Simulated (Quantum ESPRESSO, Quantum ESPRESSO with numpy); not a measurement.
**What limits the mobility in GeCl2 (invented, CdI2 type)**

Estimate the carrier mobilities of GeCl2 (invented, CdI2 type) from masses, dielectric constants, phonons and deformation potentials. The cell was relaxed beforehand at this level; its volume lies 15.0 % over that of the starting entry.

Program: Quantum ESPRESSO 7.5. Level of theory: DFT PBEsol, scalar-relativistic, plane waves, GBRV ultrasoft pseudopotentials. Results are calculated unless marked as measured.

Most raw output is cut from this account.

## (1) Set-up

The structure is trigonal, space group P-3m1 (No. 164). The conventional cell has a = 3.851 Å, b = 3.851 Å, c = 6.237 Å, α = 90.00°, β = 90.00°, γ = 120.00°. Nearest to Ge lie 6 Cl at 2.66 Å. Nearest to Cl lie 3 Ge at 2.66 Å. Farther neighbours and most contacts between anions are not listed.

## (2) Ground state

The self-consistent density of the unstrained cell, on which its band runs build.

The input, scf.in:

```
&CONTROL
  calculation = 'scf'
  prefix      = 'x'
  outdir      = './tmp'
  pseudo_dir  = './pseudo'
  tprnfor     = .true.
  tstress     = .true.
/
&SYSTEM
  ibrav       = 0
  nat         = 3
  ntyp        = 2
  ecutwfc     = 45.0
  ecutrho     = 270.0
  occupations = 'fixed'
  nbnd        = 16
/
&ELECTRONS
  conv_thr         = 1.0d-12
  mixing_beta      = 0.7
  electron_maxstep = 100
/
ATOMIC_SPECIES
 Ge     72.6300  Ge.upf
 Cl     35.4500  Cl.upf
CELL_PARAMETERS angstrom
     3.851353676    0.000000000    0.000000000
    -1.925676838    3.335370122    0.000000000
     0.000000000    0.000000000    6.236632778
ATOMIC_POSITIONS crystal
 Ge     0.000000000   0.000000000   0.000000000
 Cl     0.333333333   0.666666667   0.235286238
 Cl     0.666666667   0.333333333   0.764713762
K_POINTS automatic
 9 9 4 0 0 0
```

Started as:

```console
$ OMP_NUM_THREADS=1 mpirun -n 4 pw.x -nk 4 -in scf.in > scf.out
```

Run time: 10 s. Hardware: 4 MPI ranks of Arm Neoverse V2, shared host; peak memory 0.1 GiB; 41 s of CPU time.

This step gave:

* free energy: -3806.3777 eV
* energy per atom: -1268.7926 eV
* volume per atom: 26.70 Å³
* pressure: -0.04133 GPa
* gap on the ground-state mesh: 2.342 eV

At this level the gap is 2.34 eV on the k-mesh of the self-consistent run, which can miss the band edges.

## (3) Curvature at the band edges

The curvature is taken from levels at small steps around each extremum, in 13 directions and at two step lengths.

The input, bands.in:

```
&CONTROL
  verbosity = 'high'
  calculation = 'bands'
  prefix      = 'x'
  outdir      = './tmp'
  pseudo_dir  = './pseudo'
/
&SYSTEM
  nbnd = 23
  ibrav       = 0
  nat         = 3
  ntyp        = 2
  ecutwfc     = 45.0
  ecutrho     = 270.0
  occupations = 'fixed'
/
&ELECTRONS
  diago_full_acc = .true.
  diago_thr_init = 1.0d-9
  conv_thr         = 1.0d-12
  mixing_beta      = 0.7
  electron_maxstep = 100
/
ATOMIC_SPECIES
 Ge     72.6300  Ge.upf
 Cl     35.4500  Cl.upf
CELL_PARAMETERS angstrom
     3.851353676    0.000000000    0.000000000
    -1.925676838    3.335370122    0.000000000
     0.000000000    0.000000000    6.236632778
ATOMIC_POSITIONS crystal
 Ge     0.000000000   0.000000000   0.000000000
 Cl     0.333333333   0.666666667   0.235286238
 Cl     0.666666667   0.333333333   0.764713762
K_POINTS crystal
 159
   0.000000000  0.000000000 -0.500000000 1
   0.024518479 -0.012259240 -0.500000000 1
   0.000000000  0.021233626 -0.500000000 1
   0.000000000  0.000000000 -0.460296363 1
   0.017337183  0.006345849 -0.500000000 1
   0.017337183 -0.023683032 -0.500000000 1
   0.017337183 -0.008668591 -0.471925289 1
   0.017337183 -0.008668591 -0.528074711 1
      [... 151 more points cut here ...]
```

Started as:

```console
$ OMP_NUM_THREADS=1 mpirun -n 4 pw.x -nk 4 -in bands.in > bands.out
```

Run time: 24 s. Hardware: 4 MPI ranks; peak memory 0.09 GiB.

Numbers from this step:

```yaml
gap: 2.342 eV
least_direct_gap_at_the_extrema: 2.724 eV
```

Principal masses from central differences at 0.008 and 0.03 1/Å; none where several bands meet, where no mass tensor could be fitted or where the gap at the point is too small for a parabola; 0.04 and 0.08 1/Å away from Γ, extrapolated to zero step, since the plane-wave count jumps with k; further search points (duplicates, points on the flank of a listed extremum, points without a mass tensor) are left out. Band extrema:

```
      band  point      k1      k2   k3  valleys in the zone  degeneracy  E - E_VBM (eV)  direct gap there (eV)  m1 (m_e)  m2 (m_e)  m3 (m_e)  DOS mass of one valley (m_e)  conductivity mass (m_e)  non-parabolicity (1/eV)
conduction      A       0       0  0.5                    1           1           2.342                  2.724     0.345     0.345      2.62                         0.678                    0.486                        -
   valence      H  0.3333  0.3333  0.5                    2           1               0                  4.261      1.22      1.22      1.63                          1.34                     1.33                        -
```

The refined gap is 2.342 eV, within a few meV of the value on the ground-state mesh.

## (4) Deformation potentials

Levels of different cells share no zero. Differences between bands need none; single edges are taken against the potential at the nuclei and a deep semicore band.

This step: DFT PBEsol, scalar-relativistic, plane waves, GBRV ultrasoft pseudopotentials (Quantum ESPRESSO with numpy post-processing).

This step gave:

| Quantity | Value |
| --- | --- |
| modulus for uniform scaling (Voigt) | 13.2 GPa |
| conduction volume potential | -1.62 eV, from the deepest semicore band |
| valence volume potential | 0.24 eV, from the deepest semicore band |
| longitudinal constants | 41.7, 41.7, 4.4 GPa, along x, y and z of the run's Cartesian frame, ions relaxed |
| effective acoustic potentials | 1.95, 1.07 eV, electrons and holes, as the scattering model takes them: the volume part, with a shear part where a uniaxial potential or b and d were obtained; below cubic symmetry the r.m.s. over the strain directions that were run, each counted once |
| bulk modulus | 4.1 GPa |
| volume deformation potential of the gap | -1.86 eV, dE_gap/dlnV |
| pressure coefficient of the gap | -261.6 meV/GPa |

Central differences at +-0.01; hydro per unit volume strain; mean over a degenerate set; potential at the nuclei: smooth potential under a Gaussian of 0.2 Å, mean over atoms; neither reference gives absolute potentials. Deformation, by row:

```csv
strain,band,point,kx (Å⁻¹),ky (Å⁻¹),kz (Å⁻¹),"dE/d(strain), from the electrostatic potential at the nuclei (eV)",the same from the deepest semicore band (eV),lowest branch less the mean (eV),highest branch less the mean (eV)
hydro,conduction,A,0,0,-0.504,-2.678,-1.62,-,-
hydro,valence,H,0.544,-0.942,-0.504,-0.818,0.24,-,-
xx,conduction,A,0,0,-0.504,-4.176,-2.731,-,-
xx,valence,H,0.544,-0.942,-0.504,-0.464,0.98,-,-
zz,conduction,A,0,0,-0.504,0.252,0.402,-,-
zz,valence,H,0.544,-0.942,-0.504,-1.294,-1.144,-,-
```

One per cent more volume, by uniform scaling, moves the gap of 2.34 eV by -19 meV.

## (5) Zone-centre phonons and dielectric response

Polar scattering is set by the two dielectric constants and the longitudinal optical modes, which linear response at the zone centre gives.

This step: DFT PBEsol, scalar-relativistic, plane waves, GBRV ultrasoft pseudopotentials (Quantum ESPRESSO 7.5).

The input, ph.in:

```
phonons
&INPUTPH
  prefix = 'x'
  outdir = './tmp'
  fildyn = 'g.dyn'
  tr2_ph = 1.0d-16
  epsil  = .true.
/
0.000000000 0.000000000 0.000000000
```

scf.in is that of step 2.

Started as:

```console
$ OMP_NUM_THREADS=1 mpirun -n 4 ph.x -nk 4 -in ph.in > ph.out
```

The job ended after 4.6 min (4 MPI ranks; peak memory 0.15 GiB; 18 min of CPU time).

ε∞:

```
5.22 0.00 0.00
0.00 5.22 0.00
0.00 0.00 3.13
```

Born charge (rows field, columns displacement), before the sum rule (e), principal values of the symmetric part by kind of site:

| atom | atoms with these values | low | middle | high | mean |
| --- | --- | --- | --- | --- | --- |
| Ge1 | 1 | 1.38 | 4.26 | 4.26 | 3.30 |
| Cl2 | 2 | -2.12 | -2.12 | -0.68 | -1.64 |

In full for Ge1:

```
4.26 0.00 0.00
0.00 4.26 0.00
0.00 0.00 1.38
```

Normalised displacements of the dynamical-matrix file; no sum rule. The modes at Γ (shares of kinetic energy by element, %) (negative means imaginary):

```
mode  frequency (cm⁻¹)     symmetry  Ge %  Cl %
   1             -23.9   E_u L_3' I    66    34
   2             -23.9   E_u L_3' I    66    34
   3             -21.7  A_2u L_2' I    51    49
   4              49.2   E_u L_3' I    34    66
   5              49.2   E_u L_3' I    34    66
   6             159.4    E_g L_3 R     0   100
   7             159.4    E_g L_3 R     0   100
   8             197.7   A_1g L_1 R     0   100
   9             237.4  A_2u L_2' I    49    51
```

Displacements in mode 1 (-23.9 cm⁻¹), the largest set to 1:
```
Ge1 0.00 1.00 0.00
Cl2 0.00 0.72 0.00
Cl3 0.00 0.72 0.00
```

Displacements in mode 8 (197.7 cm⁻¹), the largest set to 1:
```
Ge1  0.00  0.00  0.00
Cl2  0.00  0.00  1.00
Cl3  0.00  0.00 -1.00
```

The three lowest modes stand at up to 24 cm⁻¹ in size, where pure translations would give zero.

## (6) Modes, infrared intensities and the static constant

The dynamical matrix is diagonalised with the sum rule, and the modes' dipoles give the ionic part of the static constant.

The input, dynmat.in:

```
&INPUT
  fildyn = 'g.dyn'
  asr    = 'simple'
  fileig = 'dynmat.eig'
  lperm  = .true.
/
```

Started as:

```console
$ dynmat.x -in dynmat.in > dynmat.out
```

It took 0.47 s on 1 thread; peak memory 0.15 GiB.

Unit eigenvectors of the mass-weighted matrix after the sum rule; no LO-TO term. The modes at Γ (shares of kinetic energy by element, %):

```csv
mode,frequency (cm⁻¹),symmetry,Ge %,Cl %
1,0.0,E_u L_3' I,51,49
2,0.0,E_u L_3' I,51,49
3,0.0,A_2u L_2' I,51,49
4,53.2,E_u L_3' I,49,51
5,53.2,E_u L_3' I,49,51
6,159.4,E_g L_3 R,0,100
7,159.4,E_g L_3 R,0,100
8,197.6,A_1g L_1 R,0,100
9,238.3,A_2u L_2' I,49,51
```

Displacements in mode 5 (53.2 cm⁻¹), the largest set to 1:
```
Ge1  0.32  0.98  0.00
Cl2 -0.33 -1.00  0.00
Cl3 -0.33 -1.00  0.00
```

Displacements in mode 9 (238.3 cm⁻¹), the largest set to 1:
```
Ge1  0.00  0.00  0.98
Cl2  0.00  0.00 -1.00
Cl3  0.00  0.00 -1.00
```

Each mode apart, no LO-TO term. Lines of the infrared spectrum (strongest = 100):

```
position (cm⁻¹)  lines merged        label  IR intensity, relative
             53             2   E_u L_3' I                     100
            159             2    E_g L_3 R                     0.0
            198             1   A_1g L_1 R                     0.0
            238             1  A_2u L_2' I                     5.2
```

ε₀ (ions relaxed, fixed cell):

```
114.8   0.0   0.0
  0.0 114.8   0.0
  0.0   0.0   3.7
```

The highest mode in this list at Γ, 238.3 cm⁻¹, has its largest share on Cl (51 % of the kinetic energy). The infrared spectrum is led by the line at 53 cm⁻¹ (E_u L_3' I), followed by 238 (A_2u L_2' I).

## (7) Zone-centre modes with the field of longitudinal waves

The input, dynmat.in:

```
&INPUT
  fildyn = 'g.dyn'
  asr    = 'simple'
  fileig = 'dynmat.eig'
  q(1)   = 1.0
  q(2)   = 0.0
  q(3)   = 0.0
/
```

Started as:

```console
$ dynmat.x -in dynmat.in > dynmat.out
```

The job ended after 0.47 s (1 thread; peak memory 0.15 GiB).

## (8) Zone-centre modes with the field of longitudinal waves

The input, dynmat.in:

```
&INPUT
  fildyn = 'g.dyn'
  asr    = 'simple'
  fileig = 'dynmat.eig'
  q(1)   = 0.0
  q(2)   = 0.0
  q(3)   = 1.0
/
```

Started as:

```console
$ dynmat.x -in dynmat.in > dynmat.out
```

It took 0.47 s on 1 thread; peak memory 0.15 GiB.

## (9) Polaron and mobility models

The masses and dielectric data now enter closed formulas: Feynman's polaron for polar coupling.

This step: DFT PBEsol, scalar-relativistic, plane waves, GBRV ultrasoft pseudopotentials (Quantum ESPRESSO with numpy post-processing).

This step gave:

```
electron hydrogenic level : 1.09 meV, effective-mass donor or acceptor, conductivity mass and static constant
electron bohr radius      : 84.7 Å
hole hydrogenic level     : 2.99 meV, effective-mass donor or acceptor, conductivity mass and static constant
hole bohr radius          : 30.9 Å
Wannier exciton binding   : 237, 0.8 meV, with eps_inf and with eps_static
```

Isotropic Froehlich model, one effective LO mode; binding, v, w, mass and radius near 0 K, while the mobility takes v and w at 300 K. Polarons, by row:

```csv
carrier,Froehlich alpha,alpha hw (meV),Feynman binding energy (meV),v,w,model mass v²/w² (band masses),radius (Å),Hellwarth mobility at 300 K (cm²/Vs)
electron,3.56,112,119,3.51,2.4,2.15,16.9,9.97
hole,5.01,158,173,4.04,2.08,3.78,9.54,1.73
```

Polar modes alone. The electron mobility, Hellwarth polaron by temperature:

```
temperature (K)  electron mobility, Hellwarth polaron (cm²/Vs)
            100                                           58.3
            150                                           22.7
            200                                           14.7
            300                                           9.97
            400                                           8.33
            500                                           7.48
            700                                           6.54
```

Polar modes alone. Hole mobility, Hellwarth polaron against temperature:

```
temperature (K)  hole mobility, Hellwarth polaron (cm²/Vs)
            100                                       10.1
            150                                       3.81
            200                                       2.46
            300                                       1.73
            400                                       1.51
            500                                       1.41
            700                                       1.31
```

Formulas: α = (e²/4πε₀ħ)(1/ε∞ − 1/ε₀)√(m/2ħω) with the density-of-states mass of one valley; Feynman's variational v and w at temperature (Ōsaka), with Hellwarth's mobility on the conductivity mass; acoustic rate ∝ D² kT g(E)/C; Brooks–Herring impurities; elastic rates added at each energy, and the polar term solved with its in-scattering on Rode's ladder of energies E ± ħω; hydrogenic level 13.6 eV · m/ε₀² on the conductivity mass.

The models took:

| Item | Value |
| --- | --- |
| masses from | DFT PBEsol, scalar-relativistic, plane waves, GBRV ultrasoft pseudopotentials  |
| coupling from | DFT PBEsol, scalar-relativistic, plane waves, GBRV ultrasoft pseudopotentials  |
| ε∞ | 4.522  |
| ε static | 77.79  |
| LO energy | 31.52 meV, effective (Hellwarth-Biaggio B) |
| longitudinal modulus | 29.2 GPa |
| potential reference | deepest semicore band  |
| electron DOS mass | 0.678 m_e, one valley and band |
| electron conductivity mass | 0.486 m_e |
| electron valleys or bands | 1  |
| hole DOS mass | 1.34 m_e, one valley and band |
| hole conductivity mass | 1.33 m_e |
| hole valleys or bands | 2  |

## (10) Results

```json
{"electron polaron": "α = 3.56, binding 119 meV, Hellwarth mobility (polar modes) 9.97 cm²/Vs at 300 K", "hole polaron": "α = 5.01, binding 173 meV, Hellwarth mobility (polar modes) 1.73 cm²/Vs at 300 K", "electron hydrogenic level": "1.09 meV, effective-mass donor or acceptor, conductivity mass and static constant", "electron bohr radius": "84.7 Å", "hole hydrogenic level": "2.99 meV, effective-mass donor or acceptor, conductivity mass and static constant", "hole bohr radius": "30.9 Å", "Wannier exciton binding": "237, 0.8 meV, with eps_inf and with eps_static"}
```

What this shows: Both carriers couple with intermediate strength, and form large polarons of raised mass. No relaxation-time mobility is given for the electron: its polar coupling is too strong for a scattering picture. No relaxation-time mobility is given for the hole: its polar coupling is too strong for a scattering picture. The continuum model cannot tell whether a carrier traps itself on a few atoms, as holes do in many halides and oxides. The pressure coefficient in the table follows from the strain along each axis, since pressure strains this cell unevenly. The masses differ strongly by direction, which one averaged mobility hides. These are closed-form models on parabolic, isotropic bands, good for trends. They leave out intervalley, optical deformation and piezoelectric scattering, so where polar coupling is weak the mobilities can be several times too high, for holes up to ten times. Semilocal functionals usually give gaps that are too small, and light masses that are too light along with them. Spin–orbit coupling is left out, which can shift and split bands of the heavier elements. The structure was built on a prototype and is not known to exist; its stability against other structures was not tested. Below cubic symmetry pressure strains the axes unequally, so the pressure coefficient is built from the potentials along the axes and differs from −a/B.

[Launcher and loader lines and one remark on files are left out of these logs.]

[Logs are printed without paths, hosts, clocks, repeated set-up lines and the standing remarks that a program may print on its own settings, such as how far it seeks lower states.]

[Hosts, paths, dates, database ids (printed as entryN), source tags and the programs' standing remarks are cut or masked in the printed files.]
